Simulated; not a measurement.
# Σ5 (210) boundary in bcc W: structure and resistance

Wanted: what the Σ5 (210) boundary in bcc W costs an interconnect.

Calculated with an electronic-structure code; plane-wave DFT, r2SCAN, PAW files; relaxation of a bicrystal slab with its lowest layers held; PAW set soft_1, in the first sound run; inputs show where later runs differ.

## Step 1: The starting structure

The cell holds 27 atoms: 27 W. Cell: a = 7.077 Å, b = 3.165 Å, c = 30.107 Å, α = 90.0°, β = 90.0°, γ = 90.0°. It derives from W. built on the (2 1 0) plane; 2 overlapping atoms removed and the grains opened by 0 Å. Vacuum lies along c.

## Step 2: Relaxing the bicrystal

The boundary is built by mirroring the lower grain in the boundary plane and removing any atoms that overlap. A thin bicrystal slab is relaxed first, with the lowest layers held and the upper grain free to shift and open.

The input, input.yaml:

```yaml
crystal:
  lattice:
    - [7.0767079352, 0.0, 0.0]
    - [0.0, 3.1648, 0.0]
    - [0.0, 0.0, 30.1071114245]
  atoms:
    - { symbol: W, position: [0.3999999999, 0.0, 0.1660737202] }
    - { symbol: W, position: [0.6999999999, 0.5, 0.1895788245] }
    - { symbol: W, position: [0.9999999999, 0.0, 0.2130839288] }
    - { symbol: W, position: [0.2999999999, 0.5, 0.2365890331] }
    - { symbol: W, position: [0.6, 0.0, 0.2600941373] }
    - { symbol: W, position: [0.9, 0.5, 0.2835992416] }
    - { symbol: W, position: [0.2, 0.0, 0.3071043459] }
    - { symbol: W, position: [0.5, 0.5, 0.3306094502] }
    - { symbol: W, position: [0.8, 0.0, 0.3541145545] }
    - { symbol: W, position: [0.1, 0.5, 0.3776196587] }
    - { symbol: W, position: [0.4, 0.0, 0.401124763] }
    - { symbol: W, position: [0.7, 0.5, 0.4246298673] }
    - { symbol: W, position: [0.0, 0.0, 0.4481349716] }
    - { symbol: W, position: [0.4, 0.0, 0.4951451801] }
    - { symbol: W, position: [0.1, 0.5, 0.5186502844] }
    - { symbol: W, position: [0.8, 0.0, 0.5421553887] }
    - { symbol: W, position: [0.5, 0.5, 0.5656604929] }
    - { symbol: W, position: [0.2, 0.0, 0.5891655972] }
    - { symbol: W, position: [0.9, 0.5, 0.6126707015] }
    - { symbol: W, position: [0.6, 0.0, 0.6361758058] }
    - { symbol: W, position: [0.2999999999, 0.5, 0.6596809101] }
    - { symbol: W, position: [0.9999999999, 0.0, 0.6831860143] }
    - { symbol: W, position: [0.6999999999, 0.5, 0.7066911186] }
    - { symbol: W, position: [0.3999999999, 0.0, 0.7301962229] }
    - { symbol: W, position: [0.0999999999, 0.5, 0.7537013272] }
    - { symbol: W, position: [0.7999999999, 0.0, 0.7772064314] }
    - { symbol: W, position: [0.4999999999, 0.5, 0.8007115357] }
kpoints:
  mp_grid: { grid: [4, 7, 1] }
hamiltonian:
  xc: r2scan
  pseudopotentials: { kind: paw, paw: { folder: soft_1 } }
scf:
  occupations: { method: fermi_dirac, width: 0.1 }
relax:
  f_tol: 0.03
  max_steps: 80
  constraints: [{ sites: [0, 1, 2, 3, 4] }]
```

Launch:

```console
> dft run input.yaml --threads 4 --pin off --max-ram 15360MiB --backend cpu --events-out ev --progress --plain --runs-dir out
```

Numbers of over 12 decimals in the logs are rounded to 6 here.

The program printed:

```text
Engine: dft, aarch64-unknown-linux-gnu
Pseudopotentials: kind: paw
Pseudopotential: W, paw, valence charge 14, recommended cutoff 500 eV (meta_gga), soft_1/W.paw
Functional definition: r2SCAN
  parameter k0 = 0.174
  parameter k1 = 0.065
  parameter a1 = 4.9479
  exchange = r2scan_x(k0 = k0, k1 = k1, a1 = a1)
  correlation = r2scan_c
Crystal: 27 atoms, lattice volume = 674.290 Å³
Basis set: ecut = 500 eV, 17151 PW (Γ), exchange–correlation on 216×96×900 points (64 copies of the dense FFT grid, shifted against one another)
Bands: 227, of which v1, the nominal top of the filled ones, is band 189 counted from 1 (188 counted from 0)
Symmetry: 2 space group operations
Space group: Pm (ITA 6), of the structure as read, at distance tolerance 8.8e-5 Å
k-points: 12 of 28 (time reversal used)
Non-local potential: W, projectors of the file, l = 0: 3, l = 1: 2, l = 2: 2, l = 3: 1
PAW form: soft (Blöchl's): semilocal exchange-correlation on the pseudo side does not see the compensation charge
PAW frozen core: W, regenerated for the run's functional (the file was generated under x = pbe(κ = 0.804, μ = 0.219515), c = pbe(β = 0.066725))
PAW one-centre angular grid: W, 590 points (default); XC on 160 Gauss nodes
Initial density: superposition of atomic densities (neutral atoms: chi_scale 0, normalization atom)
Initial wavefunctions: pseudopotential atomic-orbital guess
Functional: x = r2scan, c = r2scan; τ floored in thin density (d = 2e-4 eV/Å³)
SCF iter   1: F=—  HF=-280743.289946 eV  |F-HF|=—  |Δ(HF+E_count)|=         —  Δρ=5.46e-2  dr2=2.01e2  dr2_τ=1.28e0  ethr=3.10e-3  ⟨swp⟩=8.2  Hψ=12004  notcnv=0
preconditioner: auto → LDOS  [metal: Δε(μ)=0.018 eV  Ē_g=5.205 eV  σ=0.100 eV  W_gap=0.05  n_scr=176 (ndim 8)  ℏωp=18.2 eV  f_vac=0.283  D(μ)=20.22/eV (n_scr^D=144)  β→1.0]
SCF iter   2: F=—  HF=-280739.018127 eV  |F-HF|=—  |Δ(HF+E_count)|=    4.27e0  Δρ=3.47e-2  dr2=7.77e1  dr2_τ=2.48e0  ethr=3.10e-3  ⟨swp⟩=4.1  Hψ=7283  notcnv=0  defer=8
SCF iter   3: F=—  HF=-280736.412806 eV  |F-HF|=—  |Δ(HF+E_count)|=    2.61e0  Δρ=8.87e-3  dr2=2.28e0  dr2_τ=1.74e-1  ethr=3.10e-3  ⟨swp⟩=3.6  Hψ=5834  notcnv=0  defer=9
SCF iter   4: F=—  HF=-280736.293931 eV  |F-HF|=—  |Δ(HF+E_count)|=   1.19e-1  Δρ=3.28e-3  dr2=1.82e-1  dr2_τ=1.26e-2  ethr=6.04e-4  ⟨swp⟩=2.8  Hψ=4461  notcnv=0  defer=9
SCF iter   5: F=—  HF=-280736.295505 eV  |F-HF|=—  |Δ(HF+E_count)|=   1.57e-3  Δρ=1.36e-3  dr2=9.13e-2  dr2_τ=2.57e-3  ethr=4.81e-5  ⟨swp⟩=2.9  Hψ=4618  notcnv=0  defer=9
SCF iter   6: F=—  HF=-280736.294697 eV  |F-HF|=—  |Δ(HF+E_count)|=   8.08e-4  Δρ=4.52e-4  dr2=1.01e-2  dr2_τ=2.99e-4  ethr=2.42e-5  ⟨swp⟩=1.9  Hψ=3281  notcnv=0  defer=9
SCF iter   7: F=—  HF=-280736.295422 eV  |F-HF|=—  |Δ(HF+E_count)|=   7.25e-4  Δρ=1.54e-4  dr2=4.62e-4  dr2_τ=5.97e-5  ethr=2.68e-6  ⟨swp⟩=2.0  Hψ=3603  notcnv=0  defer=9
SCF iter   8: F=—  HF=-280736.295494 eV  |F-HF|=—  |Δ(HF+E_count)|=   7.23e-5  Δρ=7.82e-5  dr2=1.41e-4  dr2_τ=1.44e-5  ethr=1.22e-7  ⟨swp⟩=3.1  Hψ=4636  notcnv=0  defer=9
SCF iter   9: F=—  HF=-280736.295519 eV  |F-HF|=—  |Δ(HF+E_count)|=   2.46e-5  Δρ=3.81e-5  dr2=2.40e-5  dr2_τ=4.39e-6  ethr=3.73e-8  ⟨swp⟩=2.6  Hψ=3937  notcnv=0  defer=9
SCF iter  10: F=-280736.295519 eV  HF=-280736.295520 eV  |F-HF|=1.34e-6  |Δ(HF+E_count)|=   1.33e-6  Δρ=1.12e-5  dr2=2.67e-6  dr2_τ=2.74e-7  ethr=5.95e-9  ⟨swp⟩=4.8  Hψ=7971  notcnv=0
SCF 1 converged in 10 iterations: F = -280736.295519 eV  dr2 = 2.67e-6
  greatest PAW one-centre occupation: 1.000 electrons in one spin orbital (limit 2), on the W atom at site 14 (counted from 0), in its partial waves of l = 0
relax step   1: F+E_penalty+E_count = -280736.29551864 eV  Δ(F+E_penalty+E_count) = +0.000e0 eV  max|allowed force component| = 2.095e0 eV/Å  Δτ_max = 0.0000 Å  (10 SCF iters, dr2 threshold 2.25e-5 eV, accepted)
Initial density: handed on by an earlier stage of this run
Initial wavefunctions: those handed on with the density
iter 1 solved again at ethr=6.22e-4 eV; its pass at ethr=3.10e-3 eV (dr2=2.35e0 eV) is discarded
SCF iter   1: F=—  HF=-280734.141382 eV  |F-HF|=—  |Δ(HF+E_count)|=         —  Δρ=1.16e-2  dr2=2.43e0  dr2_τ=1.08e1  ethr=6.22e-4  ⟨swp⟩=1.8  Hψ=9330  notcnv=0  defer=10
preconditioner: auto → LDOS  [metal: Δε(μ)=0.004 eV  Ē_g=4.907 eV  σ=0.100 eV  W_gap=0.01  n_scr=176 (ndim 8)  ℏωp=18.2 eV  f_vac=0.290  D(μ)=17.68/eV (n_scr^D=106)  β→1.0]
SCF iter   2: F=—  HF=-280737.132210 eV  |F-HF|=—  |Δ(HF+E_count)|=    2.99e0  Δρ=7.26e-3  dr2=1.49e0  dr2_τ=8.99e-2  ethr=6.22e-4  ⟨swp⟩=4.2  Hψ=6020  notcnv=0  defer=10
SCF iter   3: F=—  HF=-280736.956778 eV  |F-HF|=—  |Δ(HF+E_count)|=   1.75e-1  Δρ=2.15e-3  dr2=1.72e-1  dr2_τ=3.82e-3  ethr=3.95e-4  ⟨swp⟩=2.2  Hψ=4410  notcnv=0  defer=9
SCF iter   4: F=—  HF=-280736.955178 eV  |F-HF|=—  |Δ(HF+E_count)|=   1.60e-3  Δρ=9.54e-4  dr2=1.94e-2  dr2_τ=1.92e-3  ethr=4.55e-5  ⟨swp⟩=2.8  Hψ=4066  notcnv=0  defer=13
SCF iter   5: F=—  HF=-280736.952622 eV  |F-HF|=—  |Δ(HF+E_count)|=   2.56e-3  Δρ=2.45e-4  dr2=1.07e-3  dr2_τ=2.54e-4  ethr=5.12e-6  ⟨swp⟩=3.0  Hψ=5372  notcnv=0  defer=13
SCF iter   6: F=—  HF=-280736.952611 eV  |F-HF|=—  |Δ(HF+E_count)|=   1.12e-5  Δρ=8.94e-5  dr2=1.38e-4  dr2_τ=1.14e-5  ethr=2.83e-7  ⟨swp⟩=2.8  Hψ=4325  notcnv=0  defer=13
SCF iter   7: F=-280736.952641 eV  HF=-280736.952651 eV  |F-HF|=9.72e-6  |Δ(HF+E_count)|=   4.02e-5  Δρ=4.37e-5  dr2=3.10e-5  dr2_τ=2.08e-6  ethr=2.65e-8  ⟨swp⟩=3.0  Hψ=9657  notcnv=0
SCF 2 converged in 7 iterations: F = -280736.952641 eV  dr2 = 3.10e-5
  greatest PAW one-centre occupation: 1.000 electrons in one spin orbital (limit 2), on the W atom at site 9 (counted from 0), in its partial waves of l = 0
relax step   2: F+E_penalty+E_count = -280736.95264128 eV  Δ(F+E_penalty+E_count) = -6.571e-1 eV  max|allowed force component| = 1.230e0 eV/Å  Δτ_max = 0.1949 Å  (7 SCF iters, dr2 threshold 1.00e-4 eV, accepted)
SCF iter   1: F=—  HF=-280729.108982 eV  |F-HF|=—  |Δ(HF+E_count)|=         —  Δρ=1.75e-2  dr2=2.71e1  dr2_τ=3.33e1  ethr=3.10e-3  ⟨swp⟩=5.5  Hψ=7288  notcnv=0  defer=6
preconditioner: auto → LDOS  [metal: Δε(μ)=0.021 eV  Ē_g=4.934 eV  σ=0.100 eV  W_gap=0.05  n_scr=176 (ndim 8)  ℏωp=18.2 eV  f_vac=0.297  D(μ)=18.20/eV (n_scr^D=114)  β→1.0]
SCF iter   2: F=—  HF=-280737.350209 eV  |F-HF|=—  |Δ(HF+E_count)|=    8.24e0  Δρ=6.71e-3  dr2=2.57e0  dr2_τ=9.65e-2  ethr=3.10e-3  ⟨swp⟩=2.3  Hψ=4455  notcnv=0  defer=12
SCF iter   3: F=—  HF=-280737.290070 eV  |F-HF|=—  |Δ(HF+E_count)|=   6.01e-2  Δρ=2.55e-3  dr2=3.17e-1  dr2_τ=1.06e-2  ethr=6.79e-4  ⟨swp⟩=2.5  Hψ=4095  notcnv=0  defer=12
[...]
relax step   6: F+E_penalty+E_count = -280737.47871043 eV  Δ(F+E_penalty+E_count) = -1.344e-2 eV  max|allowed force component| = 8.803e-2 eV/Å  Δτ_max = 0.0692 Å  (7 SCF iters, dr2 threshold 5.40e-6 eV, accepted)
[...]
relax step   7: F+E_penalty+E_count = -280737.48387440 eV  Δ(F+E_penalty+E_count) = -5.164e-3 eV  max|allowed force component| = 9.627e-2 eV/Å  Δτ_max = 0.0528 Å  (8 SCF iters, dr2 threshold 1.94e-6 eV, accepted)
[...]
relax step   8: F+E_penalty+E_count = -280737.48676584 eV  Δ(F+E_penalty+E_count) = -2.891e-3 eV  max|allowed force component| = 4.210e-2 eV/Å  Δτ_max = 0.0619 Å  (7 SCF iters, dr2 threshold 2.73e-6 eV, accepted)
SCF iter   1: F=—  HF=-280737.413472 eV  |F-HF|=—  |Δ(HF+E_count)|=         —  Δρ=1.04e-3  dr2=6.72e-3  dr2_τ=1.53e-1  ethr=2.85e-5  ⟨swp⟩=2.9  Hψ=4679  notcnv=0  defer=15
preconditioner: auto → LDOS  [metal: Δε(μ)=0.002 eV  Ē_g=4.985 eV  σ=0.100 eV  W_gap=0.00  n_scr=176 (ndim 8)  ℏωp=18.2 eV  f_vac=0.301  D(μ)=16.43/eV (n_scr^D=94)  β→1.0]
SCF iter   2: F=—  HF=-280737.487090 eV  |F-HF|=—  |Δ(HF+E_count)|=   7.36e-2  Δρ=4.63e-4  dr2=2.47e-3  dr2_τ=2.15e-4  ethr=1.78e-6  ⟨swp⟩=3.0  Hψ=5913  notcnv=0  defer=15
SCF iter   3: F=—  HF=-280737.486980 eV  |F-HF|=—  |Δ(HF+E_count)|=   1.10e-4  Δρ=1.64e-4  dr2=2.79e-4  dr2_τ=2.36e-5  ethr=6.53e-7  ⟨swp⟩=2.6  Hψ=4792  notcnv=0  defer=15
SCF iter   4: F=—  HF=-280737.487000 eV  |F-HF|=—  |Δ(HF+E_count)|=   2.01e-5  Δρ=7.29e-5  dr2=9.95e-5  dr2_τ=8.86e-6  ethr=7.39e-8  ⟨swp⟩=2.6  Hψ=5316  notcnv=0  defer=15
SCF iter   5: F=—  HF=-280737.487109 eV  |F-HF|=—  |Δ(HF+E_count)|=   1.08e-4  Δρ=2.21e-5  dr2=6.92e-6  dr2_τ=6.42e-7  ethr=2.63e-8  ⟨swp⟩=2.0  Hψ=3772  notcnv=0  defer=15
SCF iter   6: F=—  HF=-280737.487108 eV  |F-HF|=—  |Δ(HF+E_count)|=   4.95e-7  Δρ=8.28e-6  dr2=7.92e-7  dr2_τ=6.47e-8  ethr=1.83e-9  ⟨swp⟩=2.7  Hψ=5103  notcnv=0  defer=15
SCF iter   7: F=—  HF=-280737.487108 eV  |F-HF|=—  |Δ(HF+E_count)|=   2.70e-7  Δρ=4.14e-6  dr2=2.83e-7  dr2_τ=3.27e-8  ethr=2.09e-10  ⟨swp⟩=3.1  Hψ=4866  notcnv=0  defer=15
SCF iter   8: F=-280737.487108 eV  HF=-280737.487108 eV  |F-HF|=1.97e-8  |Δ(HF+E_count)|=   2.37e-8  Δρ=1.32e-6  dr2=2.81e-8  dr2_τ=2.72e-9  ethr=2.65e-11  ⟨swp⟩=3.0  Hψ=10417  notcnv=0
SCF 9 converged in 8 iterations: F = -280737.487108 eV  dr2 = 2.81e-8
relax step   9: F+E_penalty+E_count = -280737.48710834 eV  Δ(F+E_penalty+E_count) = -3.425e-4 eV  max|allowed force component| = 2.617e-2 eV/Å  Δτ_max = 0.0153 Å  (8 SCF iters, accepted)
iter 1 solved again at ethr=7.32e-12 eV; its pass at ethr=3.10e-3 eV (dr2=2.77e-8 eV) is discarded
SCF iter   1: F=—  HF=-280737.487108 eV  |F-HF|=—  |Δ(HF+E_count)|=         —  Δρ=1.32e-6  dr2=2.80e-8  dr2_τ=2.71e-9  ethr=7.32e-12  ⟨swp⟩=2.6  Hψ=11905  notcnv=0  defer=12
preconditioner: auto → LDOS  [metal: Δε(μ)=0.006 eV  Ē_g=4.984 eV  σ=0.100 eV  W_gap=0.01  n_scr=176 (ndim 8)  ℏωp=18.2 eV  f_vac=0.301  D(μ)=16.44/eV (n_scr^D=94)  β→1.0]
SCF iter   2: F=-280737.487108 eV  HF=-280737.487108 eV  |F-HF|=1.93e-8  |Δ(HF+E_count)|=   2.04e-9  Δρ=9.79e-7  dr2=2.06e-8  dr2_τ=2.05e-9  ethr=7.32e-12  ⟨swp⟩=4.2  Hψ=7851  notcnv=0
SCF 10 converged in 2 iterations: F = -280737.487108 eV  dr2 = 2.06e-8
SCF converged after 2 iterations
Free energy (F): -280737.487108 eV
Harris-Foulkes:  -280737.487108 eV  (|F-HF|=1.93e-8)
Internal energy: -280736.937089 eV  (E = F + TS)
E sigma→0 (E₀):  -280737.212099 eV
Entropy (-TS):   -0.550019 eV (-20.371 meV/atom)
Fermi energy:    12.565663 eV
--- Per-component energies (eV) ---
  E_band       = -6248.290679
  E_kinetic    = 11377.005899
  E_local      = -364890.106885  (includes V_loc(G=0)·N_el)
  E_nonlocal   = -663.600023
  E_hartree    = 179481.054256
  E_xc         = -6741.055924
  E_vxc        = -6799.172550  (∫ρ·V_xc dr)
  E_paw        = -232409.701037  (= ΣΔE_a)
  E_vpaw       = -4591.249309  (= ΣTr[D̂ρ^β])
  E_aug_tail   = 0.001843  (compensation charges beyond the density's cutoff)
  E_vtau       = 356.729542  (kinetic-family band-sum trace: ∫τ·v_τ [+ j·A + Jᵃ·Aᵃ] dr)
  E_ewald      = 133125.344935
  E_core_change = -15.880152  (= ΣΔE_core)
  E_smearing   = -0.550019  (= −TS)
  E_closure    = -0.000000  (closes the sum)
  Σ components = -280737.487108   (vs F -280737.487108, Δ=0.00e0)
--- Forces (eV/Å), atoms counted from 1 ---
  atom   1  W      0.92097330    -0.00000000     2.12103574
  atom   2  W     -1.08111808     0.00000000     0.24917889
  atom   3  W     -0.21218818     0.00000000    -0.28221341
  atom   4  W      0.21276389    -0.00000000    -1.53897788
  atom   5  W      0.14586887    -0.00000000    -0.56614328
  atom   6  W      0.00187750     0.00000000     0.00243221
  atom   7  W      0.00417280    -0.00000000    -0.00256387
  atom   8  W      0.00010186    -0.00000000     0.01351529
  atom   9  W      0.02010832     0.00000000     0.01084747
  atom  10  W      0.00427720    -0.00000000    -0.00429845
  atom  11  W     -0.02112432     0.00000000     0.01899330
  atom  12  W     -0.00028456    -0.00000000    -0.00225231
  atom  13  W      0.01425601     0.00000000     0.00967022
  atom  14  W     -0.01315171     0.00000000    -0.00147006
  atom  15  W      0.00393032     0.00000000    -0.02505487
  atom  16  W      0.00029866    -0.00000000     0.00543310
  atom  17  W      0.01926599    -0.00000000     0.00134739
  atom  18  W     -0.00531356     0.00000000    -0.02604143
  atom  19  W     -0.00585602     0.00000000     0.01632811
  atom  20  W     -0.00059890    -0.00000000     0.01717643
  atom  21  W     -0.02542725     0.00000000    -0.00627494
  atom  22  W     -0.01429176     0.00000000     0.00711703
  atom  23  W      0.01860964    -0.00000000     0.01160973
  atom  24  W      0.01355512     0.00000000    -0.00555979
  atom  25  W     -0.00605746    -0.00000000    -0.00049056
  atom  26  W      0.02620903     0.00000000    -0.01095905
  atom  27  W     -0.02069882    -0.00000000    -0.01233543
  max |Σ_I F_I| component: 1.58e-4 eV/Å
--- Relaxed structure (9 steps of the walk, 9 accepted, 0 SCFs on fresh bases) ---
  F+E_penalty+E_count = -280737.48710834 eV   max|allowed force component| = 2.617e-2 eV/Å
  atoms:
    - { symbol: W, position: [0.3999999999, 0.0, 0.166074] }
    - { symbol: W, position: [0.6999999999, 0.500000, 0.189579] }
    - { symbol: W, position: [1.000000, 0.0, 0.213084] }
    - { symbol: W, position: [0.2999999999, 0.500000, 0.236589] }
    - { symbol: W, position: [0.6, 0.0, 0.2600941373] }
    - { symbol: W, position: [0.899160, 0.500000, 0.282500] }
    - { symbol: W, position: [0.200542, -1.345598355931004e-19, 0.306006] }
    - { symbol: W, position: [0.501789, 0.500000, 0.330894] }
    - { symbol: W, position: [0.796843, 7.838376941677685e-19, 0.355274] }
    - { symbol: W, position: [0.098683, 0.500000, 0.374223] }
    - { symbol: W, position: [0.404769, -1.1839627688181472e-18, 0.400406] }
    - { symbol: W, position: [0.700108, 0.500000, 0.431740] }
    - { symbol: W, position: [0.033332, -8.274672479555912e-18, 0.442729] }
    - { symbol: W, position: [0.384883, 3.752738129042389e-18, 0.484717] }
    - { symbol: W, position: [0.060614, 0.500000, 0.511276] }
    - { symbol: W, position: [0.756251, 1.0860876043873576e-17, 0.527769] }
    - { symbol: W, position: [0.462119, 0.500000, 0.554746] }
    - { symbol: W, position: [0.160842, 9.721005816360177e-18, 0.579584] }
    - { symbol: W, position: [0.858487, 0.500000, 0.601055] }
    - { symbol: W, position: [0.561104, 9.656137687900163e-18, 0.624603] }
    - { symbol: W, position: [0.261978, 0.500000, 0.649036] }
    - { symbol: W, position: [0.961089, 9.659783063136905e-18, 0.672504] }
    - { symbol: W, position: [0.661410, 0.500000, 0.694689] }
    - { symbol: W, position: [0.358852, 1.02151023853578e-17, 0.720164] }
    - { symbol: W, position: [0.054790, 0.500000, 0.742507] }
    - { symbol: W, position: [0.754275, 1.135128947505145e-17, 0.764212] }
    - { symbol: W, position: [0.473123, 0.500000, 0.783782] }
```

The job ended after 15 min (4 threads of Arm Neoverse V2, shared host; peak memory 4.9 GiB).

Relaxation path:

```csv
step,energy less that of the first step (eV),largest force component (eV/Å)
1,0.0000,2.0950
2,-0.6571,1.2299
3,-0.9764,0.7158
4,-1.1381,0.3244
5,-1.1698,0.1621
6,-1.1832,0.0880
7,-1.1884,0.0963
8,-1.1912,0.0421
9,-1.1916,0.0262
```

Forces are held to the 2 operations that the run works with; a distortion that breaks them can't arise in this run.

The atoms that moved most (Å):

```csv
atom,dx,dy,dz,length
W27,-0.190,0.000,-0.510,0.544
W16,-0.310,0.000,-0.433,0.532
W26,-0.324,0.000,-0.391,0.508
W25,-0.320,0.000,-0.337,0.465
W19,-0.294,0.000,-0.350,0.457
W23,-0.273,0.000,-0.361,0.453
W20,-0.275,0.000,-0.348,0.444
W17,-0.268,0.000,-0.329,0.424
```

This step gave:

```
free energy             : -280737.4871 eV
energy at zero smearing : -280737.2121 eV
Fermi energy            : 12.57 eV
```

The largest force component on a free atom ends at 0.026 eV/Å, under the tolerance of 0.03, after 9 steps.

(Continued in part 2 of 3.)

[Logs are printed without paths, hosts, clocks, repeated set-up lines and the standing remarks that a program may print on its own settings, such as how far it seeks lower states.]

[Hosts, paths, dates, database ids (printed as entryN), source tags and the programs' standing remarks are cut or masked in the printed files.]
